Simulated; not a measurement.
# Honeycomb CdO monolayer in a perpendicular field

What dipole does a perpendicular field induce in the honeycomb CdO monolayer, and does the gap follow? A positive field points along +c.

Program: an electronic-structure code. Level of theory: plane-wave DFT, PBE-D3(BJ), built-in PAW. Results are calculated unless marked as measured.

## (1) The starting structure

The cell holds 2 atoms: 1 O and 1 Cd. Its edges and angles: a = 3.680 Å, b = 3.680 Å, c = 31.000 Å, α = 90.0°, β = 90.0°, γ = 120.0°. Vacuum lies along c.

## (2) Relaxing the slab

The starting cell is a guess, so the in-plane lattice and the atoms are relaxed first, with the slab cut off from its images along the normal.

Input file input.yaml:

```yaml
crystal:
  lattice:
    - [3.68, 0.0, 0.0]
    - [-1.84, 3.1869734859, 0.0]
    - [0.0, 0.0, 31.0]
  atoms:
    - { symbol: O, position: [0.6666666667, 0.3333333333, 0.5] }
    - { symbol: Cd, position: [0.3333333333, 0.6666666667, 0.5] }
  periodic: [true, true, false]
kpoints:
  mp_grid: { grid: [12, 12, 1] }
hamiltonian:
  xc: pbe
  dispersion: d3bj
scf:
  occupations: { method: fermi_dirac, width: 0.05 }
  convergence: { dr2_threshold: 1.0e-09 }
relax:
  f_tol: 0.004
  max_steps: 90
  cell: {}
output:
  write_potential: true
  write_density: true
  volumetric_format: npy
```

Launch:

```bash
$ dft run input.yaml --threads 2 --pin off --max-ram 3072MiB --backend cpu --events-out ev --progress --plain --runs-dir out
```

Numbers of over 12 decimals in the logs are rounded to 6 here.

What it wrote:

```text
Warning: relax.cell: scf.convergence.dr2_threshold = 1e-9 eV is looser than the 2e-10 eV advised for a relaxation that steers and ends on the stress (1e-10 eV for each atom of the cell: 2). What an SCF threshold leaves in a stress goes as its square root, and in the free energy as the threshold itself, and one threshold admits the most on a small cell: [figures from the program's tests cut] Set scf.convergence.dr2_threshold to 2e-10 eV or tighter. The threshold is an SCF's pass mark: one that does not reach it within its budget of iterations ends unconverged, or closes short of it on a stop that the run arms, and scf.convergence.dr2_threshold's page says what that costs each kind of run
Engine: dft, aarch64-unknown-linux-gnu
Pseudopotentials: kind: paw
Pseudopotential: O, paw, valence charge 6, recommended cutoff 420 eV (normal), O.paw
Pseudopotential: Cd, paw, valence charge 20, recommended cutoff 420 eV (normal), Cd.paw
Functional definition: PBE
  parameter kappa = 0.804
  parameter beta = 0.066725
  exchange = pbe_x(kappa = kappa, mu = beta*pi^2/3)
  correlation = pbe_c(beta = beta)
Crystal: 2 atoms, lattice volume = 363.570 Å³
Basis set: ecut = 420 eV, 7087 PW (Γ), exchange–correlation on 50×50×432 points (8 copies of the dense FFT grid, shifted against one another)
Bands: 17, of which v1, the nominal top of the filled ones, is band 13 counted from 1 (12 counted from 0)
Symmetry: 12 space group operations
Space group: P-6m2 (ITA 187), of the structure as read, at distance tolerance 7.1e-5 Å
k-points: 19 of 144 (time reversal used)
Non-local potential: O, projectors of the file, l = 0: 2, l = 1: 2, l = 2: 1
Non-local potential: Cd, projectors of the file, l = 0: 3, l = 1: 2, l = 2: 2, l = 3: 1
PAW form: soft (Blöchl's): semilocal exchange-correlation on the pseudo side does not see the compensation charge
PAW one-centre angular grid: O, 110 points (default); XC on 64 Gauss nodes
PAW one-centre angular grid: Cd, 590 points (default); XC on 64 Gauss nodes
Initial density: superposition of atomic densities (neutral atoms: chi_scale 0, normalization atom), corrected by the library's trained network
Initial wavefunctions: pseudopotential atomic-orbital guess
Functional: x = pbe(κ = 0.804, μ = 0.219515), c = pbe(β = 0.066725)
SCF iter   1: F=—  HF=-8821.077970 eV  |F-HF|=—  |Δ(HF+E_count)|=         —  Δρ=1.47e-3  dr2=4.11e-3  ethr=1.77e-3  ⟨swp⟩=8.1  Hψ=2036  notcnv=0
preconditioner: auto → none  [insulator: Δε(μ)=0.768 eV  Ē_g=11.599 eV  σ=0.050 eV  W_gap=1.00  n_scr=16 (ndim 8)  ℏωp=8.3 eV  f_vac=0.868  D(μ)=0.00/eV (n_scr^D=0)  ε∞_Penn≈1.5]
SCF iter   2: F=—  HF=-8821.078348 eV  |F-HF|=—  |Δ(HF+E_count)|=   3.78e-4  Δρ=5.63e-4  dr2=5.98e-4  ethr=1.58e-5  ⟨swp⟩=3.6  Hψ=898  notcnv=0
SCF iter   3: F=—  HF=-8821.078922 eV  |F-HF|=—  |Δ(HF+E_count)|=   5.73e-4  Δρ=3.41e-4  dr2=4.02e-4  ethr=2.30e-6  ⟨swp⟩=3.5  Hψ=662  notcnv=0
SCF iter   4: F=—  HF=-8821.078907 eV  |F-HF|=—  |Δ(HF+E_count)|=   1.47e-5  Δρ=1.10e-4  dr2=4.59e-5  ethr=1.55e-6  ⟨swp⟩=2.7  Hψ=574  notcnv=0
SCF iter   5: F=—  HF=-8821.078943 eV  |F-HF|=—  |Δ(HF+E_count)|=   3.64e-5  Δρ=2.47e-5  dr2=1.30e-6  ethr=1.77e-7  ⟨swp⟩=3.4  Hψ=655  notcnv=0
SCF iter   6: F=—  HF=-8821.079008 eV  |F-HF|=—  |Δ(HF+E_count)|=   6.45e-5  Δρ=1.93e-5  dr2=9.61e-7  ethr=5.00e-9  ⟨swp⟩=2.8  Hψ=688  notcnv=0
SCF iter   7: F=—  HF=-8821.079008 eV  |F-HF|=—  |Δ(HF+E_count)|=   1.31e-7  Δρ=2.84e-6  dr2=1.99e-8  ethr=3.70e-9  ⟨swp⟩=2.2  Hψ=421  notcnv=0
SCF iter   8: F=-8821.079008 eV  HF=-8821.079008 eV  |F-HF|=5.82e-10  |Δ(HF+E_count)|=   7.49e-9  Δρ=5.84e-7  dr2=7.54e-10  ethr=3.85e-12  ⟨swp⟩=9.1  Hψ=2538  notcnv=0
SCF 1 converged in 8 iterations: F = -8821.079008 eV  dr2 = 7.54e-10
  greatest PAW one-centre occupation: 1.000 electrons in one spin orbital (limit 2), on the Cd atom at site 1 (counted from 0), in its partial waves of l = 0
relax step   1: F+E_penalty+E_count = -8821.07900787 eV  Δ(F+E_penalty+E_count) = +0.000e0 eV  max|allowed force component| = 1.654e-16 eV/Å  Δτ_max = 0.0000 Å  P = -0.670 N/m  Ω = 363.570 Å³  fix = [c, alpha, beta]  reactions: c -0.000 N/m  (8 SCF iters, accepted)
Crystal: 2 atoms, lattice volume = 360.901 Å³
Basis set: ecut = 420 eV, 7015 PW (Γ), exchange–correlation on 50×50×432 points (8 copies of the dense FFT grid, shifted against one another)
Initial density: handed on by an earlier stage of this run
Initial wavefunctions: those handed on with the density
iter 1 solved again at ethr=4.02e-6 eV; its pass at ethr=3.10e-3 eV (dr2=1.05e-3 eV) is discarded
SCF iter   1: F=—  HF=-8821.082206 eV  |F-HF|=—  |Δ(HF+E_count)|=         —  Δρ=4.62e-4  dr2=8.30e-4  ethr=4.02e-6  ⟨swp⟩=3.1  Hψ=1948  notcnv=0
preconditioner: auto → none  [insulator: Δε(μ)=0.827 eV  Ē_g=11.737 eV  σ=0.050 eV  W_gap=1.00  n_scr=16 (ndim 8)  ℏωp=8.3 eV  f_vac=0.865  D(μ)=0.00/eV (n_scr^D=0)  ε∞_Penn≈1.5]
SCF iter   2: F=—  HF=-8821.082241 eV  |F-HF|=—  |Δ(HF+E_count)|=   3.45e-5  Δρ=5.46e-4  dr2=9.90e-4  ethr=3.19e-6  ⟨swp⟩=2.8  Hψ=542  notcnv=0
SCF iter   3: F=—  HF=-8821.082029 eV  |F-HF|=—  |Δ(HF+E_count)|=   2.12e-4  Δρ=6.31e-5  dr2=6.79e-6  ethr=3.19e-6  ⟨swp⟩=2.3  Hψ=464  notcnv=0
SCF iter   4: F=—  HF=-8821.082064 eV  |F-HF|=—  |Δ(HF+E_count)|=   3.54e-5  Δρ=8.52e-6  dr2=1.47e-7  ethr=2.61e-8  ⟨swp⟩=2.9  Hψ=598  notcnv=0
SCF iter   5: F=—  HF=-8821.082133 eV  |F-HF|=—  |Δ(HF+E_count)|=   6.83e-5  Δρ=2.52e-6  dr2=1.24e-8  ethr=5.67e-10  ⟨swp⟩=3.1  Hψ=660  notcnv=0
SCF iter   6: F=—  HF=-8821.082133 eV  |F-HF|=—  |Δ(HF+E_count)|=   8.36e-9  Δρ=7.09e-7  dr2=1.79e-9  ethr=4.76e-11  ⟨swp⟩=2.7  Hψ=572  notcnv=0
SCF iter   7: F=-8821.082133 eV  HF=-8821.082133 eV  |F-HF|=4.91e-11  |Δ(HF+E_count)|=  5.78e-10  Δρ=8.95e-8  dr2=2.07e-11  ethr=3.85e-12  ⟨swp⟩=8.8  Hψ=1907  notcnv=0
SCF 2 converged in 7 iterations: F = -8821.082133 eV  dr2 = 2.07e-11
relax step   2: F+E_penalty+E_count = -8821.08213257 eV  Δ(F+E_penalty+E_count) = -3.125e-3 eV  max|allowed force component| = 1.434e-16 eV/Å  Δτ_max = 0.0000 Å  P = -0.260 N/m  Ω = 360.901 Å³  energy of the carried Pulay correction = +6.152e-4 eV  fix = [c, alpha, beta]  reactions: c -0.000 N/m  (7 SCF iters, accepted)
Crystal: 2 atoms, lattice volume = 359.221 Å³
Basis set: ecut = 420 eV, 6895 PW (Γ), exchange–correlation on 50×50×432 points (8 copies of the dense FFT grid, shifted against one another)
iter 1 solved again at ethr=1.63e-6 eV; its pass at ethr=3.10e-3 eV (dr2=4.24e-4 eV) is discarded
SCF iter   1: F=—  HF=-8821.082948 eV  |F-HF|=—  |Δ(HF+E_count)|=         —  Δρ=2.96e-4  dr2=3.37e-4  ethr=1.63e-6  ⟨swp⟩=3.1  Hψ=1925  notcnv=0
preconditioner: auto → none  [insulator: Δε(μ)=0.818 eV  Ē_g=11.748 eV  σ=0.050 eV  W_gap=1.00  n_scr=16 (ndim 8)  ℏωp=8.3 eV  f_vac=0.865  D(μ)=0.00/eV (n_scr^D=0)  ε∞_Penn≈1.5]
SCF iter   2: F=—  HF=-8821.082974 eV  |F-HF|=—  |Δ(HF+E_count)|=   2.58e-5  Δρ=3.49e-4  dr2=4.00e-4  ethr=1.30e-6  ⟨swp⟩=2.3  Hψ=504  notcnv=0
SCF iter   3: F=—  HF=-8821.082886 eV  |F-HF|=—  |Δ(HF+E_count)|=   8.83e-5  Δρ=3.85e-5  dr2=2.38e-6  ethr=1.30e-6  ⟨swp⟩=2.3  Hψ=459  notcnv=0
SCF iter   4: F=—  HF=-8821.082951 eV  |F-HF|=—  |Δ(HF+E_count)|=   6.54e-5  Δρ=9.02e-6  dr2=1.92e-7  ethr=9.17e-9  ⟨swp⟩=3.0  Hψ=619  notcnv=0
SCF iter   5: F=—  HF=-8821.082951 eV  |F-HF|=—  |Δ(HF+E_count)|=  7.60e-10  Δρ=1.71e-6  dr2=4.89e-9  ethr=7.37e-10  ⟨swp⟩=3.1  Hψ=596  notcnv=0
SCF iter   6: F=-8821.082951 eV  HF=-8821.082951 eV  |F-HF|=5.71e-10  |Δ(HF+E_count)|=   4.71e-9  Δρ=5.47e-7  dr2=7.65e-10  ethr=3.85e-12  ⟨swp⟩=10.1  Hψ=2104  notcnv=0
SCF 3 converged in 6 iterations: F = -8821.082951 eV  dr2 = 7.65e-10
relax step   3: F+E_penalty+E_count = -8821.08295120 eV  Δ(F+E_penalty+E_count) = -8.186e-4 eV  max|allowed force component| = 8.211e-17 eV/Å  Δτ_max = 0.0000 Å  P = +0.008 N/m  Ω = 359.221 Å³  energy of the carried Pulay correction = +1.005e-3 eV  fix = [c, alpha, beta]  reactions: c +0.000 N/m  (6 SCF iters, accepted)
Initial wavefunctions: pseudopotential atomic-orbital guess (no wavefunctions were taken with the density)
iter 1 solved again at ethr=8.51e-7 eV; its pass at ethr=3.10e-3 eV (dr2=2.21e-4 eV) is discarded
SCF iter   1: F=—  HF=-8821.081915 eV  |F-HF|=—  |Δ(HF+E_count)|=         —  Δρ=2.58e-5  dr2=3.89e-7  ethr=8.51e-7  ⟨swp⟩=4.8  Hψ=3268  notcnv=0
eigensolver tolerance schedule: the retry pair's looser diagonalisation over-reported the residual by 568.47 of it (diagonalisation noise at 0.19 of the residual, at the tolerance the schedule requests for it); recorded, not acted on — ethr = c·dr2/N_el stays at c = 1.0e-1
preconditioner: auto → none  [insulator: Δε(μ)=0.805 eV  Ē_g=11.737 eV  σ=0.050 eV  W_gap=1.00  n_scr=16 (ndim 8)  ℏωp=8.3 eV  f_vac=0.865  D(μ)=0.00/eV (n_scr^D=0)  ε∞_Penn≈1.5]
SCF iter   2: F=—  HF=-8821.082003 eV  |F-HF|=—  |Δ(HF+E_count)|=   8.84e-5  Δρ=1.34e-5  dr2=2.77e-7  ethr=1.50e-9  ⟨swp⟩=3.5  Hψ=743  notcnv=0
SCF iter   3: F=—  HF=-8821.082003 eV  |F-HF|=—  |Δ(HF+E_count)|=   1.09e-7  Δρ=9.22e-6  dr2=1.43e-7  ethr=1.07e-9  ⟨swp⟩=2.0  Hψ=494  notcnv=0
SCF iter   4: F=—  HF=-8821.082004 eV  |F-HF|=—  |Δ(HF+E_count)|=   2.60e-8  Δρ=1.94e-6  dr2=5.38e-9  ethr=5.50e-10  ⟨swp⟩=2.8  Hψ=545  notcnv=0
SCF iter   5: F=-8821.082004 eV  HF=-8821.082004 eV  |F-HF|=4.44e-10  |Δ(HF+E_count)|=   2.28e-9  Δρ=5.95e-7  dr2=3.17e-10  ethr=3.85e-12  ⟨swp⟩=11.2  Hψ=2624  notcnv=0
SCF 4 converged in 5 iterations: F = -8821.082004 eV  dr2 = 3.17e-10
relax step   4: F+E_penalty+E_count = -8821.08200351 eV  Δ(F+E_penalty+E_count) = +9.477e-4 eV  max|allowed force component| = 8.442e-17 eV/Å  Δτ_max = 0.0000 Å  P = -0.007 N/m  Ω = 359.221 Å³  fix = [c, alpha, beta]  reactions: c -0.000 N/m  stress off target by 6.68e-3 N/m on what of the cell is left free  SCF on the basis re-selected at this cell (its energy is not comparable with the rows above)  (5 SCF iters)
basis re-selected at this cell: Δ(F+E_penalty+E_count) = +9.477e-4 eV, ΔP = -0.015 N/m vs the last step (what re-selecting the basis moved, of the pressure what is left beyond the Pulay correction that the steps carried, after the strain that the cell walked since its last selection, with what the two solves' SCF thresholds leave and, on support functions, any second-order correction that the steps lacked; it is no m [...]
WARN: The output density's exchange-correlation potential varies sharply where the density is thin. Do not read a vacuum level from v_tot or v_xc, or from such a field of the output density. On a cell that repeats whose density bears no net charge and no dipole along the vacuum's axis use v_es (v_loc + v_h of the components); under efield.dipole_correction with no amplitude use v_es + v_field, which holds any externa [...]
SCF converged after 5 iterations
Free energy (F): -8821.082004 eV
Harris-Foulkes:  -8821.082004 eV  (|F-HF|=4.44e-10)
Internal energy: -8821.081997 eV  (E = F + TS)
E sigma→0 (E₀):  -8821.082000 eV
Entropy (-TS):   -0.000007 eV (-0.003 meV/atom)
Fermi energy:    -4.594701 eV
--- Per-component energies (eV) ---
  E_band       = -811.209335
  E_kinetic    = 677.834604
  E_local      = -41716.504235  (includes V_loc(G=0)·N_el)
  E_nonlocal   = 82.959796
  E_hartree    = 20517.653432
  E_xc         = -249.088753
  E_vxc        = -313.755890  (∫ρ·V_xc dr)
  E_paw        = -4242.061084  (= ΣΔE_a)
  E_vpaw       = -577.052963  (= ΣTr[D̂ρ^β])
  E_aug_tail   = 0.002406  (compensation charges beyond the density's cutoff)
  E_ewald      = 16108.300922
  E_disp       = -0.179084  (pairwise vdW)
  E_smearing   = -0.000007  (= −TS)
  E_closure    = -0.000000  (closes the sum)
  Σ components = -8821.082004   (vs F -8821.082004, Δ=0.00e0)
--- Forces (eV/Å), atoms counted from 1 ---
  atom   1  O     -0.00000000     0.00000000    -0.00000000
  atom   2  Cd     0.00000000    -0.00000000    -0.00000000
  max |Σ_I F_I| component: 1.27e-16 eV/Å
--- 2D stress c σ (N/m, compression-positive) ---
       -0.006680      -0.000000       0.000000
        0.000000      -0.006680       0.000000
        0.000000       0.000000      -0.000000
  P = ½ c Tr σ = -0.0067 N/m
--- Band table (eV; the first three rows and the last of 19) ---
  k-point 0: bands = [... 9 lower, -11.4433, -6.8104, -5.0224, -5.0224, -4.2178, -0.9587, -0.0972, 0.2055]
  k-point 1: bands = [... 9 lower, -11.4278, -6.7368, -5.4641, -5.1265, -3.7853, -0.8957, 0.0119, 0.3052]
  k-point 2: bands = [... 9 lower, -11.3867, -6.5356, -6.1901, -5.4099, -3.0746, -0.7107, 0.3369, 0.6048]
  k-point 18: bands = [... 9 lower, -10.8025, -8.2700, -7.8754, -5.5749, 0.8326, 1.0906, 2.5277, 3.2683]
  the weakly bound empty levels are not read free of the cell's end (no_gap_told)
--- Relaxed structure (3 steps of the walk, 3 accepted, 1 SCFs on fresh bases) ---
  F+E_penalty+E_count = -8821.08200351 eV   max|allowed force component| = 8.442e-17 eV/Å   (the final SCF, on the basis selected at the relaxed cell)
  cell:  # Å, volume = 359.2212 Å³
    - [3.657925, 0, 0]
    - [-1.828963, 3.167856, 0]
    - [0, 0, 31.0]
  atoms:
    - { symbol: O, position: [0.666667, 0.333333, 0.500000] }
    - { symbol: Cd, position: [0.333333, 0.666667, 0.500000] }
```

It took 19 s on 2 threads of Arm Neoverse V1, shared host; peak memory 0.53 GiB; 38 s of CPU time.

Relaxation path:

```csv
step,energy less that of the first step (eV),largest force component (eV/Å),volume (Å³)
1,0.0000,0.0000,363.57
2,-0.0031,0.0000,360.90
3,-0.0039,0.0000,359.22
4*,-0.0030,0.0000,359.22
```

Relaxation steps marked * repeat the geometry before them on a plane-wave basis chosen anew for their cell, so energy and pressure can jump there.

Forces are held to the 12 operations that the run works with; a distortion that breaks them can't arise in this run.

```csv
cell as run,before,after,change
a (Å),3.680,3.658,-0.6 %
b (Å),3.680,3.658,-0.6 %
```

Final coordinates:

```xyz
2
Lattice="3.6579 0.0000 0.0000 -1.8290 3.1679 0.0000 0.0000 0.0000 31.0000" Properties=species:S:1:pos:R:3
O     1.8290    1.0560   15.5000
Cd    0.0000    2.1119   15.5000
```

The lattice constant a goes from 3.680 to 3.658 Å.

[end of part 1 of 2]

[Logs are printed without paths, hosts, clocks, repeated set-up lines and the standing remarks that a program may print on its own settings, such as how far it seeks lower states.]

[Hosts, paths, dates, database ids (printed as entryN), source tags and the programs' standing remarks are cut or masked in the printed files.]

[Maps of the electrostatic potential energy from the program leave out the sawtooth potential of an applied field or a dipole correction, so their vacuum need not be flat; planar profiles and work functions include it.]
